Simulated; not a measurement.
# How many bands does the GW gap of ZrSe2 (2H monolayer) need?

How do accuracy and time trade against each other in G0W0 on ZrSe2 (2H monolayer)?

Main program and level: unnamed code; G0W0 on PBE, plane waves, PAW; PAW set soft_1.

### Step 1. Set-up

The cell holds 3 atoms: 1 Zr and 2 Se. Cell: a = 3.706 Å, b = 3.706 Å, c = 29.900 Å, α = 90.0°, β = 90.0°, γ = 120.0°. Vacuum lies along c.

The structure was relaxed with PBE. The runs that relaxed it are not among those shown. The Coulomb interaction is cut off across the vacuum.

### Step 2. 113 empty bands, screening to 27 eV

G0W0 replaces the xc potential by the self-energy, built once from these orbitals. Only a window of levels is corrected, while the sums run over the empty bands that the input names. This step takes PAW set soft_1 files.

Contents of input.yaml:

```yaml
crystal:
  lattice:
    - [3.706453634, 0.0, 0.0]
    - [-1.853226817, 3.209883005, 0.0]
    - [0.0, 0.0, 29.9]
  atoms:
    - { symbol: Zr, position: [0.3333333333, 0.6666666667, 0.5] }
    - { symbol: Se, position: [0.6666666667, 0.3333333333, 0.5564375631] }
    - { symbol: Se, position: [0.6666666667, 0.3333333333, 0.4435624369] }
  periodic: [true, true, false]
kpoints:
  mp_grid: { grid: [6, 6, 1] }
hamiltonian:
  xc: pbe
  pseudopotentials: { kind: paw, paw: { folder: soft_1 } }
scf:
  occupations: { method: fixed }
gw:
  n_empty_bands: 113
  ecut_chi: 27.0
  qp_bands: [v2, c2]
  qp_kpoints: band_edges
  screening: { model: contour_deformation }
```

Command:

```sh
> dft run input.yaml --threads 4 --pin off --max-ram 17510MiB --backend cpu --events-out ev --progress --plain --runs-dir out
```

Numbers of over 12 decimals in the logs are rounded to 6 here.

Log:

```text
Engine: dft, aarch64-unknown-linux-gnu
Pseudopotentials: kind: paw
Pseudopotential: Zr, paw, valence charge 12, recommended cutoff 420 eV (normal), soft_1/Zr.paw
Pseudopotential: Se, paw, valence charge 16, recommended cutoff 420 eV (normal), soft_1/Se.paw
Functional definition: PBE
  parameter kappa = 0.804
  parameter beta = 0.066725
  exchange = pbe_x(kappa = kappa, mu = beta*pi^2/3)
  correlation = pbe_c(beta = beta)
Crystal: 3 atoms, lattice volume = 355.729 Å³
Basis set: ecut = 420 eV, 6999 PW (Γ)
Bands: 27, of which v1, the nominal top of the filled ones, is band 22 counted from 1 (21 counted from 0)
Symmetry: 12 space group operations
Space group: P-6m2 (ITA 187), of the structure as read, at distance tolerance 7.1e-5 Å
k-points: 7 of 36 (time reversal used)
Non-local potential: Zr, projectors of the file, l = 0: 3, l = 1: 2, l = 2: 2, l = 3: 1
Non-local potential: Se, projectors of the file, l = 0: 2, l = 1: 2, l = 2: 3, l = 3: 1
PAW form: soft (Blöchl's): semilocal exchange-correlation on the pseudo side does not see the compensation charge
PAW one-centre angular grid: Zr, 590 points (default); XC on 64 Gauss nodes
PAW one-centre angular grid: Se, 590 points (default); XC on 64 Gauss nodes
Initial density: superposition of atomic densities (neutral atoms: chi_scale 0, normalization atom)
Initial wavefunctions: pseudopotential atomic-orbital guess
Functional: x = pbe(κ = 0.804, μ = 0.219515), c = pbe(β = 0.066725)
SCF iter   1: F=—  HF=-15126.157379 eV  |F-HF|=—  |Δ(HF+E_count)|=         —  Δρ=1.79e-2  dr2=1.84e0  ethr=3.10e-3  ⟨swp⟩=6.7  Hψ=811  notcnv=0  defer=17
preconditioner: auto → Resta (q_TF=auto, 1.926 Å⁻¹)  ε∞=1.9  [insulator: Δε(μ)=1.318 eV  Ē_g=8.161 eV  n_scr=18 (ndim 8)  ℏωp=7.9 eV  f_vac=0.757  ε∞_Penn≈1.9  vacuum switching on, ρ_ref=4.8e-3 e/Å³]
SCF iter   2: F=—  HF=-15125.765986 eV  |F-HF|=—  |Δ(HF+E_count)|=   3.91e-1  Δρ=9.06e-3  dr2=6.24e-1  ethr=3.10e-3  ⟨swp⟩=3.9  Hψ=416  notcnv=0  defer=18
SCF iter   3: F=—  HF=-15125.706965 eV  |F-HF|=—  |Δ(HF+E_count)|=   5.90e-2  Δρ=5.69e-3  dr2=2.35e-1  ethr=1.42e-3  ⟨swp⟩=3.6  Hψ=329  notcnv=0  defer=17
SCF iter   4: F=—  HF=-15125.673783 eV  |F-HF|=—  |Δ(HF+E_count)|=   3.32e-2  Δρ=1.93e-3  dr2=1.05e-2  ethr=5.35e-4  ⟨swp⟩=3.0  Hψ=322  notcnv=0  defer=18
SCF iter   5: F=—  HF=-15125.674987 eV  |F-HF|=—  |Δ(HF+E_count)|=   1.20e-3  Δρ=3.65e-4  dr2=3.38e-4  ethr=2.38e-5  ⟨swp⟩=3.3  Hψ=361  notcnv=0  defer=20
SCF iter   6: F=—  HF=-15125.675129 eV  |F-HF|=—  |Δ(HF+E_count)|=   1.42e-4  Δρ=1.12e-4  dr2=3.18e-5  ethr=7.69e-7  ⟨swp⟩=3.1  Hψ=400  notcnv=0  defer=20
SCF iter   7: F=—  HF=-15125.675146 eV  |F-HF|=—  |Δ(HF+E_count)|=   1.73e-5  Δρ=1.74e-5  dr2=1.43e-6  ethr=7.22e-8  ⟨swp⟩=3.3  Hψ=323  notcnv=0  defer=20
SCF iter   8: F=-15125.675146 eV  HF=-15125.675146 eV  |F-HF|=9.81e-9  |Δ(HF+E_count)|=   9.54e-8  Δρ=4.80e-6  dr2=7.70e-8  ethr=2.27e-10  ⟨swp⟩=13.6  Hψ=1218  notcnv=0
SCF 1 converged in 8 iterations: F = -15125.675146 eV  dr2 = 7.70e-8
  greatest PAW one-centre occupation: 1.000 electrons in one spin orbital (limit 2), on the Se atom at site 1 (counted from 0), in its partial waves of l = 2
NSCF: frozen V_eff on 7 k-points
G₀W₀ screening: q 1/7
[... further progress lines ...]
SCF converged after 8 iterations
Free energy (F): -15125.675146 eV
Harris-Foulkes:  -15125.675146 eV  (|F-HF|=9.81e-9)
Internal energy: -15125.675146 eV  (E = F + TS)
E sigma→0 (E₀):  -15125.675146 eV
Fermi energy:    -6.379418 eV
--- Per-component energies (eV) ---
  E_band       = -1527.631000
  E_kinetic    = 536.747449
  E_local      = -90393.303724  (includes V_loc(G=0)·N_el)
  E_nonlocal   = -635.446836
  E_hartree    = 44899.281527
  E_xc         = -325.373043
  E_vxc        = -364.041815  (∫ρ·V_xc dr)
  E_paw        = -7223.626994  (= ΣΔE_a)
  E_vpaw       = -470.174104  (= ΣTr[D̂ρ^β])
  E_aug_tail   = -0.000765  (compensation charges beyond the density's cutoff)
  E_ewald      = 38016.047242
  E_smearing   = -0.000000  (= −TS)
  E_closure    = -0.000000  (closes the sum)
  Σ components = -15125.675146   (vs F -15125.675146, Δ=0.00e0)
--- Band table (eV; the first three rows and the last of 7) ---
  k-point 0: bands = [... 18 lower, -7.4938, -6.6790, -6.6003, -6.6003, -4.2903, -2.7575, -2.7575, -2.6267, ... 1 higher]
  k-point 1: bands = [... 18 lower, -7.5617, -7.2823, -7.0136, -6.3892, -4.7492, -2.8733, -2.8367, -2.8148, ... 1 higher]
  k-point 2: bands = [... 18 lower, -8.6397, -7.6268, -6.8843, -6.6372, -5.4702, -2.9096, -2.6155, -2.2528, ... 1 higher]
  k-point 6: bands = [... 18 lower, -8.7587, -8.5635, -7.7989, -6.9168, -4.8085, -3.5147, -1.8066, -1.7622, ... 1 higher]
--- G₀W₀: contour deformation, 7 samples at zero and on the imaginary axis and 2 off it, 36 q-points, 113 empty bands' worth ---
  eigenvalues of the whole cell's RPA ε∞ on this k-mesh (on a slab, of 1 + 4πα/V) = 1.1786, 3.3243, 3.3243; static W/v taken at q = 0 is 0.503934
  gw.qp_kpoints: band_edges: 7 of 7 stored k-points solved, in 1 pass; an edge of the gap read off the rows below is read off those points alone
  `?` marks the rows in doubt; gw_qp.tsv's column doubts and the gw_qp event give each row's grounds
    ik  band        ε_KS         Σx   Σc(E_QP)       V_xc       Z   E_QP_lin       E_QP  E_QP is
     0    21     -6.6003   -17.6389     1.8542   -15.8839  0.7081    -6.5016    -6.5010  root
     0    22     -6.6003   -17.6389     1.8542   -15.8839  0.7081    -6.5016    -6.5010  root
     0    23     -4.2903    -9.5378    -4.4960   -14.9805  0.6819    -3.2292    -3.3435  root ?
     0    24     -2.7575   -11.7728    -3.0377   -16.5323  0.7130    -1.4827    -1.0358  root ?
     1    21     -7.0136   -17.5632     2.0477   -15.5674  0.6968    -6.9619    -6.9616  root
     1    22     -6.3892   -16.7815     2.2391   -14.3669  0.7084    -6.5665    -6.5646  root
     1    23     -4.7492    -9.8217    -4.2803   -15.0466  0.6938    -3.6781    -3.8046  root ?
     1    24     -2.8733   -11.0481    -3.1494   -15.9108  0.7204    -1.6238    -1.1600  root ?
     2    21     -6.8843   -17.2961     2.0540   -15.1894  0.7020    -6.9372    -6.9370  root
     2    22     -6.6372   -17.0443     2.3321   -14.5621  0.6981    -6.7887    -6.7873  root
     2    23     -5.4702    -9.1999    -3.8606   -13.9171  0.7133    -4.5166    -4.6136  root
     2    24     -2.9096   -11.0286    -4.8890   -17.0566  0.7001    -1.5492    -1.7705  root ?
     3    21     -6.7247   -17.2930     2.3674   -14.8083  0.6944    -6.8429    -6.8420  root
     3    22     -6.7129   -17.3832     2.1661   -15.1333  0.7071    -6.7971    -6.7967  root
     3    23     -5.4582    -9.1356    -3.4879   -13.3988  0.7152    -4.6215    -4.6830  root
     3    24     -2.7818   -11.2413    -5.3860   -17.8060  0.7004    -1.3167    -1.6031  root ?
     4    21     -7.2360   -16.9709     2.1378   -14.7354  0.6887    -7.3338    -7.3336  root
     4    22     -6.3794   -17.2125     2.2804   -14.7970  0.7068    -6.5155    -6.5144  root
     4    23     -5.2836    -9.7121    -4.0447   -14.7110  0.7077    -4.2279    -4.3294  root ?
     4    24     -3.0402   -10.1070    -3.8204   -15.6036  0.7211    -1.8160    -1.3640  root ?
     5    21     -7.5728   -16.5065     2.3287   -13.9920  0.6885    -7.7597    -7.7585  root
     5    22     -6.7005   -17.4082     2.3688   -14.9303  0.6956    -6.8104    -6.8097  root
     5    23     -5.2583    -9.7229    -3.8864   -14.5167  0.7091    -4.2502    -4.3508  root ?
     5    24     -2.8940   -10.4342    -5.3467   -16.9060  0.7041    -1.5436    -1.7689  root ?
     6    21     -7.7989   -16.9329     2.8124   -13.8987  0.6584    -8.0256    -8.0207  root
     6    22     -6.9168   -17.6493     2.4270   -15.1524  0.6866    -6.9870    -6.9867  root
     6    23     -4.8085    -9.9179    -4.2915   -15.1664  0.6957    -3.7216    -3.8515  root ?
     6    24     -3.5147    -9.7618    -4.6774   -16.1621  0.7650    -2.1728    -1.7918  root ?
```

Elapsed: 25 s, on 4 threads of Arm Neoverse V2, shared host; peak memory 1.2 GiB.

The column dr2 measures how far the density is from self-consistency, as an energy; F and HF (Harris–Foulkes) agree once it is small.

This step gave:

```yaml
bands_summed: 135
plane_waves_in_the_screening_matrix: 127
q_points_in_the_mesh: 36
g0w0_gap_on_the_mesh: 1.818 eV
k_of_the_valence_top: 0, 0, 0
k_of_the_conduction_bottom: 0, -0.5, 0
starting_gap_on_the_mesh: 0.9092 eV
z_at_the_valence_top: 0.7081
z_at_the_conduction_bottom: 0.7152
least_direct_g0w0_gap_on_the_computed_points: 2.114 eV
```

The gap on the mesh goes from 0.91 eV to 1.82 eV, a correction of +0.91 eV, though a band edge has moved to another state.

### Step 3. 320 empty bands, screening to 54 eV

Another rung: the empty bands reach about as high as the screening cutoff, so the two stay in balance.

input.yaml, as its differences from that of step 2:

```diff
@@ -18,4 +18,4 @@
 gw:
-  n_empty_bands: 113
-  ecut_chi: 27.0
+  n_empty_bands: 320
+  ecut_chi: 54.0
   qp_bands: [v2, c2]
```

Log:

```text
[...]
Crystal: 3 atoms, lattice volume = 355.729 Å³
Basis set: ecut = 420 eV, 6999 PW (Γ)
Bands: 27, of which v1, the nominal top of the filled ones, is band 22 counted from 1 (21 counted from 0)
Symmetry: 12 space group operations
[...]
k-points: 7 of 36 (time reversal used)
[...]
SCF iter   1: F=—  HF=-15126.157379 eV  |F-HF|=—  |Δ(HF+E_count)|=         —  Δρ=1.79e-2  dr2=1.84e0  ethr=3.10e-3  ⟨swp⟩=6.7  Hψ=811  notcnv=0  defer=17
[...]
SCF iter   8: F=-15125.675146 eV  HF=-15125.675146 eV  |F-HF|=9.81e-9  |Δ(HF+E_count)|=   9.54e-8  Δρ=4.80e-6  dr2=7.70e-8  ethr=2.27e-10  ⟨swp⟩=13.6  Hψ=1218  notcnv=0
SCF 1 converged in 8 iterations: F = -15125.675146 eV  dr2 = 7.70e-8
[...]
NSCF: frozen V_eff on 7 k-points
G₀W₀ screening: q 1/7
[... further progress lines ...]
SCF converged after 8 iterations
Free energy (F): -15125.675146 eV
[...]
Internal energy: -15125.675146 eV  (E = F + TS)
E sigma→0 (E₀):  -15125.675146 eV
Fermi energy:    -6.379418 eV
[...]
--- Band table (eV; the first three rows and the last of 7) ---
  k-point 0: bands = [... 18 lower, -7.4938, -6.6790, -6.6003, -6.6003, -4.2903, -2.7575, -2.7575, -2.6267, ... 1 higher]
  k-point 1: bands = [... 18 lower, -7.5617, -7.2823, -7.0136, -6.3892, -4.7492, -2.8733, -2.8367, -2.8148, ... 1 higher]
  k-point 2: bands = [... 18 lower, -8.6397, -7.6268, -6.8843, -6.6372, -5.4702, -2.9096, -2.6155, -2.2528, ... 1 higher]
  k-point 6: bands = [... 18 lower, -8.7587, -8.5635, -7.7989, -6.9168, -4.8085, -3.5147, -1.8066, -1.7622, ... 1 higher]
[...]
bands read: the sum over 342 bands ends inside a degenerate multiplet in 1 slot, whose members it reads at an even weight; the widest, k=0: bands 342 to 343 (counted from 1) at 1/2 each
[...]
0    21     -6.6003   -17.6389     1.5334   -15.8839  0.6985    -6.8248    -6.8218  root
     0    22     -6.6003   -17.6389     1.5334   -15.8839  0.6985    -6.8248    -6.8218  root
     0    23     -4.2903    -9.5378    -4.7776   -14.9805  0.6749    -3.5726    -3.6251  root
     0    24     -2.7575   -11.7728    -3.9507   -16.5323  0.7043    -1.8790    -1.9487  root
     1    21     -7.0136   -17.5632     1.7437   -15.5674  0.6873    -7.2704    -7.2657  root
     1    22     -6.3892   -16.7815     1.9790   -14.3669  0.6999    -6.8385    -6.8248  root
     1    23     -4.7492    -9.8217    -4.5448   -15.0466  0.6858    -4.0203    -4.0690  root
     1    24     -2.8733   -11.0481    -4.0480   -15.9108  0.7136    -1.9908    -2.0586  root
[...]
3    24     -2.7818   -11.2413    -5.6823   -17.8060  0.6917    -1.7750    -1.8993  root ?
[...]
6    21     -7.7989   -16.9329     2.5897   -13.8987  0.6473    -8.2513    -8.2434  root
     6    22     -6.9168   -17.6493     2.1548   -15.1524  0.6778    -7.2683    -7.2590  root
     6    23     -4.8085    -9.9179    -4.5541   -15.1664  0.6875    -4.0628    -4.1141  root
     6    24     -3.5147    -9.7618    -5.5865   -16.1621  0.7532    -2.6404    -2.7009  root
```

Wall time 2 min (4 threads); peak memory 3.1 GiB.

Numbers from this step:

* bands summed: 342
* plane waves in the screening matrix: 311
* q-points in the mesh: 36
* G0W0 gap on the mesh: 1.854 eV
* k of the valence top: 0.1667, 0.1667, 0
* k of the conduction bottom: 0, -0.5, 0
* starting gap on the mesh: 0.9092 eV
* Z at the valence top: 0.6979
* Z at the conduction bottom: 0.7079
* least direct G0W0 gap on the computed points: 2.146 eV

Against the run with 6×6×1 mesh, 113 empty bands, screening to 27 eV, PAW set soft_1 files, the gap moves by +0.04 eV.

### Step 4. 689 empty bands, screening to 90 eV

input.yaml, as its differences from that of step 3:

```diff
@@ -17,5 +17,6 @@
   occupations: { method: fixed }
+  convergence: { dr2_threshold: 1.0e-10 }
 gw:
-  n_empty_bands: 320
-  ecut_chi: 54.0
+  n_empty_bands: 689
+  ecut_chi: 90.0
   qp_bands: [v2, c2]
```

Log:

```text
[...]
Crystal: 3 atoms, lattice volume = 355.729 Å³
Basis set: ecut = 420 eV, 6999 PW (Γ)
Bands: 27, of which v1, the nominal top of the filled ones, is band 22 counted from 1 (21 counted from 0)
Symmetry: 12 space group operations
[...]
k-points: 7 of 36 (time reversal used)
[...]
1    24     -2.8734   -11.0481    -4.2162   -15.9109  0.7102    -2.1908    -2.2268  root
[...]
6    21     -7.7991   -16.9330     2.4053   -13.8988  0.6431    -8.4299    -8.4281  root
     6    22     -6.9170   -17.6494     1.9463   -15.1524  0.6736    -7.4960    -7.4676  root
     6    23     -4.8087    -9.9179    -4.7070   -15.1664  0.6835    -4.2398    -4.2672  root
     6    24     -3.5149    -9.7617    -5.7479   -16.1621  0.7487    -2.8456    -2.8625  root
[key lines of the parts left out:]
SCF converged after 10 iterations
Free energy (F): -15125.675146 eV
Fermi energy:    -6.379630 eV
```

The job ended after 11 min (4 threads; peak memory 8.7 GiB).

This step gave:

```
bands summed                                 : 711
plane waves in the screening matrix          : 665
G0W0 gap on the mesh                         : 1.935 eV
k of the valence top                         : 0.1667, 0.1667, 0
k of the conduction bottom                   : 0, -0.5, 0
starting gap on the mesh                     : 0.9092 eV
least direct G0W0 gap on the computed points : 2.230 eV
```

Against the run with 6×6×1 mesh, 320 empty bands, screening to 54 eV, PAW set soft_1 files, the gap moves by +0.08 eV.

(Part 1 of 2 ends here.)

[Paths, hosts, dates, memory and timing lines, banners, echoed tables and standing remarks are left out of the program output.]

[Logs are printed without paths, hosts, clocks, repeated set-up lines and the standing remarks that a program may print on its own settings, such as how far it seeks lower states.]

[Runs of the session that timed out or met a known fault of the program may be left out.]

[Cells called generated may have been cut or substituted from an entry of the Crystallography Open Database or the Materials Project.]

[Hosts, paths, dates, database ids (printed as entryN), source tags and the programs' standing remarks are cut or masked in the printed files.]
